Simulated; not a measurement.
# Simulated STM of V monolayer on Al(100), started antiferromagnetic, part 2 of 4

What would an STM show on V monolayer on Al(100), started antiferromagnetic at several biases?

Plane-wave DFT, PBE, built-in PAW (the session's first sound run).

So far, work function, upper face (eV): step 2 (relaxing the slab) 4.55.

## (3) Band densities for the images

This step: plane-wave DFT, PBE, built-in PAW; Tersoff-Hamann images.

In the Tersoff-Hamann model the current follows the density of the states between the Fermi level and the bias, at the tip's place. That density is a faint tail, so the mesh is dense, empty bands are added and converged tightly, and narrow windows give the spectrum.

The input, input.yaml:

```yaml
crystal:
  lattice:
    - [4.05, 0.0, 0.0]
    - [0.0, 4.05, 0.0]
    - [0.0, 0.0, 25.1]
  atoms:
    - { symbol: Al, position: [0.0, 0.0, 0.3386454183] }
    - { symbol: Al, position: [0.5, 0.5, 0.3386454183] }
    - { symbol: Al, position: [0.0, 0.5, 0.4193227092] }
    - { symbol: Al, position: [0.5, 0.0, 0.4193227092] }
    - { symbol: Al, position: [0.0, 0.0, 0.5027102873] }
    - { symbol: Al, position: [0.5, 0.5, 0.5027102765] }
    - { symbol: Al, position: [0.0, 0.5, 0.5868543697] }
    - { symbol: Al, position: [0.5, 0.0, 0.5868543697] }
    - { symbol: V, position: [0.0, 0.0, 0.6585953503], spin: 3.0 }
    - { symbol: V, position: [0.5, 0.5, 0.6585952539], spin: -3.0 }
magnetization:
  spin_polarized: true
kpoints:
  mp_grid: { grid: [16, 16, 1] }
hamiltonian:
  xc: pbe
scf:
  occupations: { method: fermi_dirac, width: 0.05 }
  convergence: { dr2_threshold: 1.0e-09 }
  n_extra_bands: 22
efield:
  axis: 3
  dipole_correction: true
  ramp_position: 0.97
  ramp_width: 0.06
output:
  band_densities:
    - { e_range: [-0.2, 0] }
    - { e_range: [-0.7, 0] }
    - { e_range: [-1.5, 0] }
    - { e_range: [0, 0.2] }
    - { e_range: [0, 0.7] }
    - { e_range: [0, 1.5] }
    - { e_range: [-2.0, -1.8] }
    - { e_range: [-1.8, -1.6] }
    - { e_range: [-1.6, -1.4] }
    - { e_range: [-1.4, -1.2] }
    - { e_range: [-1.2, -1.0] }
    - { e_range: [-1.0, -0.8] }
    - { e_range: [-0.8, -0.6] }
    - { e_range: [-0.6, -0.4] }
    - { e_range: [-0.4, -0.2] }
    - { e_range: [0.2, 0.4] }
    - { e_range: [0.4, 0.6] }
    - { e_range: [0.6, 0.8] }
    - { e_range: [0.8, 1.0] }
    - { e_range: [1.0, 1.2] }
    - { e_range: [1.2, 1.4] }
    - { e_range: [1.4, 1.6] }
    - { e_range: [1.6, 1.8] }
    - { e_range: [1.8, 2.0] }
  band_residual_tolerance: 0.0001
  dos: { projected: true, e_range: [-5, 4] }
  write_potential: true
  write_density: true
  volumetric_format: npy
```

On the command line:

```bash
$ dft run input.yaml --threads 4 --pin off --max-ram 6144MiB --backend cpu --events-out ev --progress --plain --runs-dir out
```

Numbers of over 12 decimals in the logs are rounded to 6 here.

The log of the run:

```text
[...]
Crystal: 10 atoms, lattice volume = 411.703 Å³
Basis set: ecut = 420 eV, 8099 PW (Γ)
Bands: 47, of which v1, the nominal top of the filled ones, is band 25 counted from 1 (24 counted from 0)
Symmetry: 8 space group operations
k-points: 45 of 256
[...]
Starting moments: Σ|m| = 6 μB on 2 of 10 sites
[...]
SCF iter   1: F=—  HF=-10123.728351 eV  |F-HF|=—  |Δ(HF+E_count)|=         —  Δρ=2.96e-2 (↑2.96e-2 ↓2.96e-2)  dr2=1.84e1  dr2_m=2.75e0  M=-0.001 μB ∫|m|=3.336 μB  β_m=0.30  ethr=3.10e-3  p=-0.000 e·Å  D=-2.84e-7 V/Å  ΔV_dip=0.00 eV  dr2_dipole=1.45e0  V_vac-E_F(+/−)=6.73/6.73 eV  ⟨swp⟩=8.2  Hψ=22180  notcnv=0  defer=471
[...]
SCF iter  14: F=-10121.212451 eV  HF=-10121.212451 eV  |F-HF|=1.82e-11  |Δ(HF+E_count)|=  2.60e-10  Δρ=8.04e-8 (↑7.03e-8 ↓8.04e-8)  dr2=5.88e-11  dr2_m=1.41e-11  M=-0.000 μB ∫|m|=4.655 μB  ethr=1.00e-12  p=-0.022 e·Å  D=-9.81e-3 V/Å  ΔV_dip=0.25 eV  dr2_dipole=7.98e-12  V_vac-E_F(+/−)=4.60/4.36 eV  ⟨swp⟩=22.3  Hψ=31211  notcnv=0
SCF 1 converged in 14 iterations: F = -10121.212451 eV  dr2 = 5.88e-11
[...]
SCF converged after 14 iterations
Magnetization: -0.0000 μB (25.0000 up, 25.0000 down)
Absolute magnetization: 4.6582 μB (∫|ρ↑−ρ↓|, with the PAW one-centre terms)
[...]
Per-site moments (μB) at R_I (Å): [(-0.022458, 1.181310), (0.022459, 1.181310), (9.22440344115578e-8, 1.181310), (9.224403446763329e-8, 1.181310), (0.000525057, 1.181310), (-0.000525147, 1.181310), (3.948751095675394e-8, 1.117801), (3.9487510798953476e-8, 1.117801), (1.885341, 1.117802), (-1.885355, 1.117801)]
Free energy (F): -10121.212451 eV
[...]
Internal energy: -10121.143405 eV  (E = F + TS)
E sigma→0 (E₀):  -10121.177928 eV
Entropy (-TS):   -0.069047 eV (-6.905 meV/atom)
Fermi energy:    0.991819 eV
Dipole field:    D = -0.009809 V/Å  (p = -0.022318 e·Å, saw-weighted, corrected)
Work function:   Φ+ = 4.6032 eV   Φ− = 4.3570 eV
[...]
--- Band table (eV; the first three rows and the last of 90) ---
  k-point 0 ↑: bands = [... 21 lower, 0.1762, 0.5779, 0.5779, 0.5856, 1.1945, 1.5037, 2.0590, 2.0590, ... 18 higher]
  k-point 1 ↑: bands = [... 21 lower, 0.1519, 0.6025, 0.6149, 0.7788, 1.2379, 1.7624, 1.9596, 2.0603, ... 18 higher]
  k-point 2 ↑: bands = [... 21 lower, 0.2079, 0.6757, 0.7052, 1.0321, 1.5496, 1.8054, 2.0587, 2.4080, ... 18 higher]
  k-point 44 ↓: bands = [... 21 lower, -0.1974, -0.1633, -0.1633, 0.5213, 0.9354, 0.9354, 1.0069, 1.3052, ... 18 higher]
--- Band densities, each state counted as filled ---
  window                                       electrons  max residual (eV)  cut levels
  e_range: [-0.2, 0]                 1.031250 + 1.031250             2.8e-6           0
  e_range: [-0.7, 0]                 2.882812 + 2.882812             2.8e-6           0
  e_range: [-1.5, 0]                 5.910156 + 5.910156             2.8e-6           0
  e_range: [0, 0.2]                  0.761719 + 0.761719             4.6e-6           0
  e_range: [0, 0.7]                  2.125000 + 2.125000             3.2e-5           0
  e_range: [0, 1.5]                  5.218750 + 5.218750             3.4e-5           0
  e_range: [-2, -1.8]                0.390625 + 0.390625             2.1e-6           0
  e_range: [-1.8, -1.6]              0.554688 + 0.554688             1.8e-6           0
  e_range: [-1.6, -1.4]              0.550781 + 0.550781             1.5e-6           0
  e_range: [-1.4, -1.2]              0.527344 + 0.527344             1.5e-6           0
  e_range: [-1.2, -1]                0.863281 + 0.863281             1.7e-6           0
  e_range: [-1, -0.8]                0.902344 + 0.902344             1.9e-6           0
  e_range: [-0.8, -0.6]              0.750000 + 0.750000             2.0e-6           0
  e_range: [-0.6, -0.4]              0.742188 + 0.742188             1.7e-6           0
  e_range: [-0.4, -0.2]              0.796875 + 0.796875             1.7e-6           0
  e_range: [0.2, 0.4]                0.468750 + 0.468750             8.1e-6           0
  e_range: [0.4, 0.6]                0.519531 + 0.519531             2.9e-5           0
  e_range: [0.6, 0.8]                0.726562 + 0.726562             3.4e-5           0
  e_range: [0.8, 1]                  0.906250 + 0.906250             3.1e-5           0
  e_range: [1, 1.2]                  0.683594 + 0.683594             2.5e-5           0
  e_range: [1.2, 1.4]                0.679688 + 0.679688             2.7e-5           0
  e_range: [1.4, 1.6]                0.972656 + 0.972656             2.9e-5           0
  e_range: [1.6, 1.8]                0.941406 + 0.941406             3.2e-5           0
  e_range: [1.8, 2]                  0.886719 + 0.886719             3.5e-5           0
```

The job ended after 97 s (4 threads of Arm Neoverse V1, shared host; peak memory 2.1 GiB; 6.3 min of CPU time).

Numbers from this step:

```yaml
energy_at_zero_smearing: -10121.1779 eV
work_function_upper_face: 4.603 eV
work_function_lower_face: 4.357 eV
dipole_along_the_normal: -0.02232 e·Å
decay_constant_at_minus_0p2_v: 1.111 Å⁻¹
decay_constant_at_minus_0p7_v: 1.112 Å⁻¹
decay_constant_at_minus_1p5_v: 1.128 Å⁻¹
decay_constant_at_plus_0p2_v: 1.096 Å⁻¹
decay_constant_at_plus_0p7_v: 1.096 Å⁻¹
decay_constant_at_plus_1p5_v: 1.062 Å⁻¹
step_between_the_vacuum_levels: 0.2462 eV
```

Tip height over the top atom over a1 and a2. Constant current at the density 1.157e-03 e/Å^3, sample bias +1.5 V.

Values in Å, 12 rows by 16 columns, each cell a mean:
```
3.05 3.04 3.03 3.02 3.00 2.97 2.95 2.93 2.93 2.94 2.96 2.98 3.01 3.03 3.04 3.05
3.03 3.03 3.03 3.02 3.00 2.98 2.97 2.96 2.95 2.96 2.97 2.99 3.01 3.02 3.03 3.03
3.01 3.01 3.01 3.01 3.01 3.00 3.00 2.99 2.99 2.99 3.00 3.00 3.01 3.01 3.01 3.01
2.98 2.98 2.99 3.00 3.01 3.02 3.02 3.02 3.02 3.02 3.02 3.01 3.00 2.99 2.98 2.98
2.94 2.95 2.97 2.99 3.01 3.02 3.03 3.04 3.04 3.04 3.03 3.02 3.00 2.98 2.96 2.94
2.92 2.93 2.95 2.98 3.01 3.03 3.04 3.05 3.05 3.04 3.03 3.02 2.99 2.97 2.94 2.92
2.93 2.94 2.96 2.98 3.01 3.03 3.04 3.05 3.05 3.04 3.03 3.02 3.00 2.97 2.95 2.93
2.95 2.96 2.97 2.99 3.01 3.02 3.03 3.03 3.03 3.03 3.03 3.02 3.00 2.98 2.97 2.96
2.99 2.99 3.00 3.00 3.01 3.01 3.01 3.01 3.01 3.01 3.01 3.01 3.01 3.00 3.00 2.99
3.02 3.02 3.02 3.01 3.00 2.99 2.98 2.98 2.98 2.98 2.99 3.00 3.01 3.02 3.02 3.02
3.04 3.04 3.03 3.02 3.00 2.98 2.96 2.94 2.94 2.95 2.97 2.99 3.01 3.02 3.03 3.04
3.05 3.04 3.03 3.02 2.99 2.97 2.94 2.92 2.92 2.93 2.95 2.98 3.01 3.03 3.04 3.05
```
Columns: a1 from 0 to 0.967; rows upwards: a2 from 0 to 0.967.

Tip height over the top atom over a1 and a2. Constant current at the density 7.453e-04 e/Å^3, sample bias -0.2 V, tip polarisation 0.4 along the up spin.

Values in Å, 12 rows by 16 columns, each cell a mean:
```
3.09 3.08 3.07 3.05 3.03 3.01 2.99 2.98 2.98 2.98 3.00 3.02 3.04 3.06 3.07 3.08
3.07 3.07 3.05 3.04 3.02 3.00 2.98 2.97 2.97 2.98 2.99 3.01 3.02 3.04 3.06 3.07
3.04 3.04 3.03 3.01 3.00 2.98 2.97 2.96 2.96 2.97 2.98 2.99 3.00 3.02 3.03 3.04
3.02 3.01 3.00 2.99 2.98 2.97 2.96 2.96 2.95 2.96 2.96 2.97 2.99 3.00 3.01 3.01
2.99 2.99 2.98 2.97 2.97 2.96 2.95 2.95 2.95 2.95 2.96 2.96 2.97 2.98 2.99 2.99
2.98 2.98 2.97 2.97 2.96 2.95 2.95 2.95 2.95 2.95 2.95 2.96 2.96 2.97 2.98 2.98
2.98 2.98 2.98 2.97 2.96 2.95 2.95 2.95 2.95 2.95 2.95 2.96 2.96 2.97 2.98 2.98
3.00 3.00 2.99 2.98 2.97 2.96 2.96 2.95 2.95 2.95 2.96 2.97 2.97 2.98 2.99 3.00
3.03 3.02 3.01 3.00 2.99 2.97 2.96 2.96 2.96 2.96 2.97 2.98 2.99 3.01 3.02 3.03
3.05 3.05 3.04 3.02 3.00 2.99 2.98 2.97 2.97 2.97 2.98 3.00 3.01 3.03 3.04 3.05
3.08 3.07 3.06 3.04 3.02 3.00 2.99 2.98 2.97 2.98 2.99 3.01 3.03 3.05 3.07 3.08
3.09 3.08 3.07 3.05 3.03 3.01 2.99 2.98 2.98 2.99 3.00 3.02 3.04 3.06 3.08 3.09
```
Columns: a1 from 0 to 0.967; rows upwards: a2 from 0 to 0.967.

Tip height over the top atom over a1 and a2. Constant current at the density 2.763e-05 e/Å^3, sample bias -0.2 V, tip polarisation 0.4 along the up spin.

Values in Å, 12 rows by 16 columns, each cell a mean:
```
4.534 4.532 4.527 4.522 4.514 4.508 4.502 4.498 4.498 4.500 4.505 4.511 4.518 4.524 4.530 4.533
4.529 4.527 4.522 4.516 4.510 4.503 4.497 4.494 4.493 4.495 4.499 4.506 4.513 4.519 4.525 4.528
4.520 4.518 4.514 4.508 4.501 4.494 4.488 4.485 4.484 4.486 4.491 4.497 4.504 4.511 4.516 4.519
4.511 4.509 4.505 4.499 4.492 4.485 4.480 4.476 4.476 4.478 4.482 4.488 4.495 4.502 4.507 4.510
4.503 4.501 4.497 4.491 4.484 4.477 4.472 4.468 4.467 4.470 4.474 4.480 4.487 4.494 4.499 4.502
4.500 4.497 4.493 4.487 4.480 4.474 4.468 4.464 4.463 4.466 4.471 4.477 4.484 4.490 4.495 4.499
4.501 4.498 4.494 4.488 4.481 4.475 4.469 4.465 4.465 4.467 4.472 4.478 4.485 4.491 4.496 4.500
4.506 4.504 4.500 4.494 4.487 4.480 4.475 4.471 4.470 4.472 4.477 4.483 4.490 4.496 4.502 4.505
4.515 4.513 4.509 4.503 4.496 4.489 4.483 4.480 4.479 4.481 4.486 4.492 4.499 4.506 4.511 4.514
4.524 4.522 4.517 4.511 4.505 4.498 4.492 4.489 4.488 4.490 4.494 4.501 4.508 4.514 4.520 4.523
4.531 4.529 4.525 4.519 4.512 4.505 4.500 4.496 4.495 4.497 4.502 4.508 4.515 4.522 4.527 4.530
4.535 4.533 4.529 4.522 4.515 4.509 4.503 4.500 4.499 4.501 4.505 4.512 4.519 4.525 4.531 4.534
```
Columns: a1 from 0 to 0.967; rows upwards: a2 from 0 to 0.967.

Tip height over the top atom over a1 and a2. Constant current at the density 1.457e-03 e/Å^3, sample bias -1.5 V.

Values in Å, 12 rows by 16 columns, each cell a mean:
```
2.993 2.994 2.995 2.998 3.001 3.003 3.006 3.008 3.008 3.007 3.005 3.002 2.999 2.997 2.995 2.993
2.995 2.996 2.997 2.998 3.000 3.002 3.004 3.005 3.005 3.004 3.003 3.001 2.999 2.998 2.996 2.995
2.999 2.999 2.999 3.000 3.000 3.000 3.001 3.001 3.001 3.001 3.001 3.000 3.000 2.999 2.999 2.999
3.003 3.002 3.002 3.001 3.000 2.999 2.998 2.997 2.997 2.998 2.998 2.999 3.000 3.001 3.002 3.003
3.007 3.005 3.004 3.002 2.999 2.997 2.995 2.994 2.994 2.995 2.996 2.998 3.000 3.003 3.005 3.006
3.008 3.007 3.005 3.002 2.999 2.996 2.994 2.993 2.992 2.993 2.995 2.998 3.001 3.004 3.006 3.008
3.008 3.007 3.005 3.002 2.999 2.997 2.995 2.993 2.993 2.994 2.995 2.998 3.001 3.003 3.006 3.008
3.005 3.004 3.003 3.001 2.999 2.998 2.996 2.995 2.995 2.996 2.997 2.998 3.000 3.002 3.004 3.005
3.001 3.001 3.001 3.000 3.000 2.999 2.999 2.999 2.999 2.999 2.999 3.000 3.000 3.000 3.001 3.001
2.997 2.998 2.998 2.999 3.000 3.001 3.002 3.003 3.003 3.002 3.002 3.001 3.000 2.999 2.998 2.997
2.994 2.995 2.996 2.998 3.000 3.003 3.005 3.006 3.007 3.005 3.004 3.002 2.999 2.997 2.995 2.994
2.992 2.993 2.995 2.998 3.001 3.004 3.006 3.008 3.008 3.007 3.005 3.002 2.999 2.996 2.994 2.993
```
Columns: a1 from 0 to 0.967; rows upwards: a2 from 0 to 0.967.

Density over a1 and a2. Constant height 4.5 Å over the top atom, sample bias +1.5 V, tip polarisation 0.4 along the up spin.

Ten even steps from '_' (4.38 × 1e-5 e/Å³) to '@' (5.66 × 1e-5 e/Å³), each cell a mean:
```
@@@@@@@@%%%%##**++====--::::::::::::::--====++**##%%%%@@@@@@
@@@@@@%%%%####**++==----::::::::::::::----==++**####%%%%@@@@
%%%%%%%%####**++++==----::::......::::----==++++**####%%%%%%
########****++++==----::::..........::::----==++++****######
**********++++==----::::..............::::----==++++********
++++++++++====----::::..................::::----====++++++++
==========----::::::......__________......::::::----========
----------::::::::......______________......::::::::--------
::::::::::::::......______________________......::::::::::::
::::::::::........__________________________........::::::::
::::::............__________________________............::::
::::::::..........__________________________..........::::::
::::::::::::........______________________........::::::::::
--------::::::::......__________________......::::::::------
========------::::::......__________......::::::------======
++++++++====------::::........__........::::------====++++++
********++++====----::::..............::::----====++++******
########****++++==----::::..........::::----==++++****######
%%%%%%####****++====--::::::......::::::--====++****####%%%%
@@@@@@%%%%##****++==----::::::..::::::----==++****##%%%%@@@@
@@@@@@@@%%%%##**++====--::::::::::::::--====++**##%%%%@@@@@@
@@@@@@@@%%%%##**++====--::::::::::::::--====++**##%%%%@@@@@@
```
Columns: a1 from 0 to 0.967; rows upwards: a2 from 0 to 0.967.

The local density of states 4 A over the top atom by energy, zero at the Fermi level; values in e/(Å³ eV):

```csv
energy (eV),mean over the cell,over the first top atom,over the second top atom,over V (atom 9),over Al (atom 7)
-1.90,2.7e-6,2.6e-6,2.6e-6,2.6e-6,2.8e-6
-1.70,8.7e-6,8.6e-6,8.6e-6,8.6e-6,8.7e-6
-1.50,5.0e-6,4.5e-6,4.5e-6,4.5e-6,5.5e-6
-1.30,1.3e-5,1.2e-5,1.2e-5,1.2e-5,1.3e-5
-1.10,2.5e-5,2.4e-5,2.4e-5,2.4e-5,2.7e-5
-0.90,2.5e-5,2.2e-5,2.2e-5,2.2e-5,2.8e-5
-0.70,2.7e-5,2.3e-5,2.3e-5,2.3e-5,3.1e-5
-0.50,5.0e-5,4.5e-5,4.5e-5,4.5e-5,5.5e-5
-0.30,2.2e-4,2.2e-4,2.2e-4,2.2e-4,2.3e-4
-0.10,4.3e-4,4.3e-4,4.3e-4,4.3e-4,4.2e-4
0.10,1.3e-4,1.3e-4,1.3e-4,1.3e-4,1.3e-4
0.30,8.6e-5,8.8e-5,8.8e-5,8.8e-5,8.4e-5
0.50,6.5e-5,6.8e-5,6.8e-5,6.8e-5,6.2e-5
0.70,9.4e-5,1.1e-4,1.1e-4,1.1e-4,8.1e-5
0.90,9.5e-5,1.1e-4,1.1e-4,1.1e-4,8.3e-5
1.10,8.7e-5,9.1e-5,9.1e-5,9.1e-5,8.1e-5
1.30,1.0e-4,1.1e-4,1.1e-4,1.1e-4,9.9e-5
1.50,1.8e-4,1.8e-4,1.8e-4,1.8e-4,1.7e-4
1.70,3.3e-4,3.4e-4,3.4e-4,3.4e-4,3.2e-4
1.90,2.3e-4,2.4e-4,2.4e-4,2.4e-4,2.2e-4
```

The spin polarisation of the vacuum states at 4 A by energy, zero at the Fermi level:

```
energy (eV)  mean over the cell  over the first top atom  over the second top atom  over V (atom 9)  over Al (atom 7)
      -1.90             -1.8e-5                  0.00810                  -0.00814          0.00810           -1.8e-5
      -1.70             -1.5e-5                  -0.0169                    0.0169          -0.0169           -1.6e-5
      -1.50             -1.3e-5                 -0.00188                   0.00186         -0.00188           -1.3e-5
      -1.30             -1.1e-5                  -0.0461                    0.0461          -0.0461           -1.2e-5
      -1.10             -1.1e-5                   -0.123                     0.123           -0.123           -1.2e-5
      -0.90             -2.3e-5                   -0.403                     0.403           -0.403           -2.3e-5
      -0.70             -1.4e-5                   -0.366                     0.366           -0.366           -1.3e-5
      -0.50             -2.0e-5                   -0.230                     0.230           -0.230           -2.0e-5
      -0.30             -2.2e-5                    0.148                    -0.148            0.148           -2.2e-5
      -0.10              6.9e-7                    0.257                    -0.257            0.257            3.1e-7
       0.10              2.4e-5                    0.202                    -0.202            0.202            2.4e-5
       0.30              1.2e-5                    0.227                    -0.227            0.227            1.2e-5
       0.50              3.6e-6                    0.712                    -0.712            0.712            2.2e-6
       0.70             -4.4e-6                    0.778                    -0.778            0.778           -8.2e-6
       0.90              1.2e-6                    0.538                    -0.538            0.538           -1.6e-6
       1.10             -3.5e-6                    0.322                    -0.322            0.322           -4.8e-6
       1.30             -5.1e-6                    0.289                    -0.289            0.289           -6.6e-6
       1.50             -5.4e-6                  -0.0236                    0.0236          -0.0236           -7.0e-6
       1.70             -2.8e-7                  -0.0508                    0.0508          -0.0508           -1.1e-6
       1.90             -1.2e-5                   -0.111                     0.111           -0.111           -1.2e-5
```

States from -0.2 to 0 eV. The planar mean of the window's density by height over the top atom:

```
height over the top atom (Å)  planar mean of the window's density (e/Å³)
                        1.50                                      0.0120
                        1.75                                     0.00823
                        2.00                                     0.00537
                        2.25                                     0.00338
                        2.50                                     0.00208
                        2.75                                     0.00125
                        3.00                                      7.5e-4
                        3.25                                      4.4e-4
                        3.50                                      2.6e-4
                        3.75                                      1.5e-4
                        4.00                                      8.5e-5
                        4.25                                      4.9e-5
                        4.50                                      2.8e-5
                        4.75                                      1.6e-5
                        5.00                                      8.8e-6
                        5.25                                      4.9e-6
                        5.50                                      2.7e-6
                        5.75                                      1.5e-6
                        6.00                                      8.4e-7
                        6.25                                      4.7e-7
                        6.50                                      2.6e-7
                        6.75                                      1.4e-7
                        7.00                                      8.0e-8
```

Projected DOS per atom over height of the atomic layer and energy from the Fermi level. Layers: Al2 Al2 Al2 Al2 V2 from below.

Ten even steps from '0' (0.12 states/eV) to '9' (2.78 states/eV), each cell a mean:
```
11111
11111
11112
11113
11118
11109
10007
11117
10004
11116
10108
10107
10018
10013
10011
10111
10110
00010
00010
00000
00010
00010
```
Columns: height of the atomic layer (Å) from 8.5 to 16.5 (not evenly spaced); rows upwards: energy from the Fermi level (eV) from -4.97 to 3.92.

Site moment by atom:

| atom | site moment (μB) |
| --- | --- |
| Al1 | -0.02 |
| Al2 | 0.02 |
| Al3 | 0.00 |
| Al4 | 0.00 |
| Al5 | 0.00 |
| Al6 | 0.00 |
| Al7 | 0.00 |
| Al8 | 0.00 |
| V9 | 1.89 |
| V10 | -1.89 |

(Continued in part 3 of 4.)

[Logs are printed without paths, hosts, clocks, repeated set-up lines and the standing remarks that a program may print on its own settings, such as how far it seeks lower states.]

[Hosts, paths, dates, database ids (printed as entryN), source tags and the programs' standing remarks are cut or masked in the printed files.]
